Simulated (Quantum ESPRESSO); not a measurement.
# GaSb: band edges, effective masses and transport, part 5 of 6

Wanted: the gap, valleys, effective masses and constant-relaxation-time transport of GaSb.

Quantum ESPRESSO 7.5; DFT PBEsol, scalar-relativistic, plane waves, GBRV ultrasoft pseudopotentials.

So far, gap on the ground-state mesh (eV): step 3 (relaxing the structure) 0.0631. The relaxed cell has a = 6.095 Å (conventional setting).

## 7. Search between mesh points

An extremum need not lie on a mesh point. Small steps around each candidate give slope and curvature, and a Newton step moves towards the true extremum.

Contents of bands.in:

```
&CONTROL
  verbosity = 'high'
  calculation = 'bands'
  prefix      = 'x'
  outdir      = './tmp'
  pseudo_dir  = './pseudo'
/
&SYSTEM
  nbnd = 25
  ibrav       = 0
  nat         = 2
  ntyp        = 2
  ecutwfc     = 45.0
  ecutrho     = 270.0
  occupations = 'smearing'
  smearing    = 'mv'
  degauss     = 0.02
/
&ELECTRONS
  diago_full_acc = .true.
  diago_thr_init = 1.0d-9
  conv_thr         = 1.0d-12
  mixing_beta      = 0.7
  electron_maxstep = 100
/
ATOMIC_SPECIES
 Ga     69.7230  Ga.upf
 Sb    121.7600  Sb.upf
CELL_PARAMETERS angstrom
     0.000000000    3.047398118    3.047398118
     3.047398118    0.000000000    3.047398118
     3.047398118    3.047398118    0.000000000
ATOMIC_POSITIONS crystal
 Ga     0.000000000   0.000000000   0.000000000
 Sb     0.250000000   0.250000000   0.250000000
K_POINTS crystal
 19
   0.000000000  0.388888889  0.388888889 1
   0.000000000  0.412945150  0.412945150 1
   0.024056261  0.388888889  0.412945150 1
   0.024056261  0.412945150  0.388888889 1
   0.017010345  0.405899234  0.422909580 1
  -0.017010345  0.405899234  0.388888889 1
   0.017010345  0.422909580  0.405899234 1
  -0.017010345  0.388888889  0.405899234 1
   0.034020691  0.405899234  0.405899234 1
   0.000000000  0.371878543  0.405899234 1
   0.000000000  0.364832628  0.364832628 1
  -0.024056261  0.388888889  0.364832628 1
  -0.024056261  0.364832628  0.388888889 1
  -0.017010345  0.371878543  0.354868198 1
   0.017010345  0.371878543  0.388888889 1
  -0.017010345  0.354868198  0.371878543 1
   0.017010345  0.388888889  0.371878543 1
  -0.034020691  0.371878543  0.371878543 1
   0.000000000  0.405899234  0.371878543 1
```

Command:

```
OMP_NUM_THREADS=1 mpirun -n 8 pw.x -nk 8 -in bands.in > bands.out
```

The log of the run:

```text
[banner, memory and clock lines left out]
Program PWSCF v.7.5

     Atomic positions and unit cell read from directory:
     ./tmp/x.save/

     Message from routine setup:
     using ibrav=0 with symmetry is DISCOURAGED, use correct ibrav instead

     G-vector sticks info

     bravais-lattice index     =            0
     lattice parameter (alat)  =       8.1441  a.u.
     unit-cell volume          =     381.9567 (a.u.)^3
     number of atoms/cell      =            2
     number of atomic types    =            2
     number of electrons       =        34.00
     number of Kohn-Sham states=           25
     kinetic-energy cutoff     =      45.0000  Ry
     charge density cutoff     =     270.0000  Ry
     Exchange-correlation= SLA  PW   PSX  PSC
                           (   1   4  10   8   0   0   0)

     celldm(1)=   8.144099  celldm(2)=   0.000000  celldm(3)=   0.000000
     celldm(4)=   0.000000  celldm(5)=   0.000000  celldm(6)=   0.000000

     crystal axes: (cart. coord. in units of alat)
               a(1) = (   0.000000   0.707107   0.707107 )
               a(2) = (   0.707107   0.000000   0.707107 )
               a(3) = (   0.707107   0.707107   0.000000 )

     reciprocal axes: (cart. coord. in units 2 pi/alat)
               b(1) = ( -0.707107  0.707107  0.707107 )
               b(2) = (  0.707107 -0.707107  0.707107 )
               b(3) = (  0.707107  0.707107 -0.707107 )

     PseudoPot. # 1 for Ga read from file:
     ./pseudo/Ga.upf
     Pseudo is Ultrasoft + core correction, Zval = 19.0
     Using radial grid of  871 points,  6 beta functions with:
                l(1) =   0
                l(2) =   0
                l(3) =   1
                l(4) =   1
                l(5) =   2
                l(6) =   2
     Q(r) pseudized with  8 coefficients,  rinner =    1.250   1.250   1.250
                                                       1.250   1.250

     PseudoPot. # 2 for Sb read from file:
     ./pseudo/Sb.upf
     Pseudo is Ultrasoft + core correction, Zval = 15.0
     Using radial grid of  891 points,  6 beta functions with:
                l(1) =   0
                l(2) =   0
                l(3) =   1
                l(4) =   1
                l(5) =   2
                l(6) =   2
     Q(r) pseudized with  8 coefficients,  rinner =    1.350   1.350   1.350
                                                       1.350   1.350

     atomic species   valence    mass     pseudopotential
     Ga               19.00    69.72300     Ga( 1.00)
     Sb               15.00   121.76000     Sb( 1.00)

     24 Sym. Ops. (no inversion) found

   Cartesian axes

     site n.     atom                  positions (alat units)
         1        Ga     tau(   1) = (   0.0000000   0.0000000   0.0000000  )
         2        Sb     tau(   2) = (   0.3535534   0.3535534   0.3535534  )

   Crystallographic axes

     site n.     atom                  positions (cryst. coord.)
         1        Ga     tau(   1) = (  0.0000000  0.0000000  0.0000000  )
         2        Sb     tau(   2) = (  0.2500000  0.2500000  0.2500000  )

     number of k points=    19  Marzari-Vanderbilt smearing, width (Ry)=  0.0200
                       cart. coord. in units 2pi/alat
        k(    1) = (   0.5499719  -0.0000000   0.0000000), wk =   0.1052632
        k(    2) = (   0.5839926   0.0000000  -0.0000000), wk =   0.1052632
        k(    3) = (   0.5499719   0.0340207   0.0000000), wk =   0.1052632
        k(    4) = (   0.5499719   0.0000000   0.0340207), wk =   0.1052632
        k(    5) = (   0.5740282   0.0240563  -0.0000000), wk =   0.1052632
        k(    6) = (   0.5740282  -0.0240563  -0.0000000), wk =   0.1052632
        [...]

                       cryst. coord.
        k(    1) = (   0.0000000   0.3888889   0.3888889), wk =   0.1052632
        k(    2) = (  -0.0000000   0.4129451   0.4129451), wk =   0.1052632
        k(    3) = (   0.0240563   0.3888889   0.4129451), wk =   0.1052632
        k(    4) = (   0.0240563   0.4129451   0.3888889), wk =   0.1052632
        k(    5) = (   0.0170103   0.4058992   0.4229096), wk =   0.1052632
        k(    6) = (  -0.0170103   0.4058992   0.3888889), wk =   0.1052632
        [...]

     Dense  grid:    28643 G-vectors     FFT dimensions: (  45,  45,  45)

     Smooth grid:    15593 G-vectors     FFT dimensions: (  36,  36,  36)

     Dynamical RAM for                 wfc:       0.74 MB

     Dynamical RAM for     wfc (w. buffer):       0.74 MB

     Dynamical RAM for           str. fact:       0.87 MB

     Dynamical RAM for           local pot:       0.00 MB

     Dynamical RAM for          nlocal pot:       1.07 MB

     Dynamical RAM for                qrad:       2.64 MB

     Dynamical RAM for          rho,v,vnew:       3.40 MB

     Dynamical RAM for           G-vectors:       1.76 MB

     Dynamical RAM for          h,s,v(r/c):       0.11 MB

     Dynamical RAM for          <psi|beta>:       0.01 MB

     Dynamical RAM for                 psi:       1.49 MB

     Dynamical RAM for                hpsi:       1.49 MB

     Dynamical RAM for                spsi:       1.49 MB

     Dynamical RAM for      wfcinit/wfcrot:       1.50 MB

     Dynamical RAM for           addusdens:      10.60 MB

     Check: negative core charge=   -0.000004

     The potential is recalculated from file :
     ./tmp/x.save/charge-density

     Starting wfcs are   21 randomized atomic wfcs +    4 random wfcs

     Band Structure Calculation
     Davidson diagonalization with overlap

     Computing kpt #:     1  of     3 on this pool

     Computing kpt #:     2  of     3 on this pool

     Computing kpt #:     3  of     3 on this pool

     ethr =  1.00E-09,  avg # of iterations = 41.5

     End of band structure calculation

          k = 0.5500-0.0000 0.0000 (  1964 PWs)   bands (ev):

   -86.1327 -86.1327 -86.1323 -20.4780 -20.4694 -20.4694 -20.4560 -20.4516
    -6.7490  -6.6803  -6.6803  -6.6641  -6.6496  -1.4123   2.2188   5.8376
     5.8376   9.0743   9.8925  15.9726  15.9726  16.8769  19.1202  19.5280
    21.1659

          k = 0.5840 0.0000-0.0000 (  1956 PWs)   bands (ev):

   -86.1326 -86.1326 -86.1323 -20.4781 -20.4690 -20.4690 -20.4562 -20.4514
    -6.7510  -6.6790  -6.6790  -6.6648  -6.6495  -1.2245   1.9430   5.7652
     5.7652   9.0646   9.7357  16.3169  16.3169  17.2822  19.3859  19.6007
    20.7547

          k = 0.5500 0.0340 0.0000 (  1958 PWs)   bands (ev):

   -86.1326 -86.1326 -86.1323 -20.4779 -20.4694 -20.4694 -20.4560 -20.4516
    -6.7489  -6.6805  -6.6804  -6.6640  -6.6497  -1.4082   2.2148   5.8080
     5.8315   9.1235   9.9272  15.7598  15.9687  17.0376  19.1532  19.4432
    21.0211

          k = 0.5500 0.0000 0.0340 (  1958 PWs)   bands (ev):

   -86.1326 -86.1326 -86.1323 -20.4779 -20.4694 -20.4694 -20.4560 -20.4516
    -6.7489  -6.6805  -6.6804  -6.6640  -6.6497  -1.4082   2.2148   5.8080
     5.8315   9.1235   9.9272  15.7598  15.9687  17.0376  19.1532  19.4432
    21.0211

     [... levels at further points cut ...]
          k = 0.5500-0.0241 0.0241 (  1959 PWs)   bands (ev):

   -86.1326 -86.1326 -86.1323 -20.4779 -20.4694 -20.4694 -20.4560 -20.4516
    -6.7489  -6.6805  -6.6804  -6.6640  -6.6497  -1.4082   2.2148   5.7955
     5.8447   9.1218   9.9285  15.7997  15.9209  17.0469  19.1516  19.4464
    21.0141

     XML data file, pseudopotentials, collected wavefunctions
```

Run time: 2.8 s. Hardware: 8 MPI ranks of Arm Neoverse V1, shared host; peak memory 0.08 GiB.

## 8. Locating the extrema

Contents of bands.in:

```
&CONTROL
  verbosity = 'high'
  calculation = 'bands'
  prefix      = 'x'
  outdir      = './tmp'
  pseudo_dir  = './pseudo'
/
&SYSTEM
  nbnd = 25
  ibrav       = 0
  nat         = 2
  ntyp        = 2
  ecutwfc     = 45.0
  ecutrho     = 270.0
  occupations = 'smearing'
  smearing    = 'mv'
  degauss     = 0.02
/
&ELECTRONS
  diago_full_acc = .true.
  diago_thr_init = 1.0d-9
  conv_thr         = 1.0d-12
  mixing_beta      = 0.7
  electron_maxstep = 100
/
ATOMIC_SPECIES
 Ga     69.7230  Ga.upf
 Sb    121.7600  Sb.upf
CELL_PARAMETERS angstrom
     0.000000000    3.047398118    3.047398118
     3.047398118    0.000000000    3.047398118
     3.047398118    3.047398118    0.000000000
ATOMIC_POSITIONS crystal
 Ga     0.000000000   0.000000000   0.000000000
 Sb     0.250000000   0.250000000   0.250000000
K_POINTS crystal
 19
   0.000000000  0.413220749  0.413220749 1
   0.000000000  0.421239502  0.421239502 1
   0.008018754  0.413220749  0.421239502 1
   0.008018754  0.421239502  0.413220749 1
   0.005670115  0.418890864  0.424560979 1
  -0.005670115  0.418890864  0.413220749 1
   0.005670115  0.424560979  0.418890864 1
  -0.005670115  0.413220749  0.418890864 1
   0.011340230  0.418890864  0.418890864 1
   0.000000000  0.407550633  0.418890864 1
   0.000000000  0.405201995  0.405201995 1
  -0.008018754  0.413220749  0.405201995 1
  -0.008018754  0.405201995  0.413220749 1
  -0.005670115  0.407550633  0.401880518 1
   0.005670115  0.407550633  0.413220749 1
  -0.005670115  0.401880518  0.407550633 1
   0.005670115  0.413220749  0.407550633 1
  -0.011340230  0.407550633  0.407550633 1
   0.000000000  0.418890864  0.407550633 1
```

The log of the run:

```text
[banner, memory and clock lines left out]
Program PWSCF v.7.5

     Atomic positions and unit cell read from directory:
     ./tmp/x.save/

     Message from routine setup:
     using ibrav=0 with symmetry is DISCOURAGED, use correct ibrav instead

     G-vector sticks info

     bravais-lattice index     =            0
     lattice parameter (alat)  =       8.1441  a.u.
     unit-cell volume          =     381.9567 (a.u.)^3
     number of atoms/cell      =            2
     number of atomic types    =            2
     number of electrons       =        34.00
[...]
20.7501

          k = 0.5957 0.0000-0.0000 (  1956 PWs)   bands (ev):

[...]
20.6205

          k = 0.5844 0.0113 0.0000 (  1965 PWs)   bands (ev):

[...]
20.7411

          k = 0.5844 0.0000 0.0113 (  1965 PWs)   bands (ev):

[...]
20.7411

     [... levels at further points cut ...]
          k = 0.5844-0.0080 0.0080 (  1963 PWs)   bands (ev):

[...]
-6.7510  -6.6791  -6.6790  -6.6648  -6.6495  -1.2220   1.9399   5.7595
     5.7653   9.0700   9.7381  16.3002  16.3144  17.3063  19.3925  19.5857
    20.7322

     XML data file, pseudopotentials, collected wavefunctions
```

Elapsed: 2.8 s, on 8 MPI ranks; peak memory 0.08 GiB.

[end of part 5 of 6]

[Launcher and loader lines and one remark on files are left out of these logs.]

[Logs are printed without paths, hosts, clocks, repeated set-up lines and the standing remarks that a program may print on its own settings, such as how far it seeks lower states.]

[Hosts, paths, dates, database ids (printed as entryN), source tags and the programs' standing remarks are cut or masked in the printed files.]
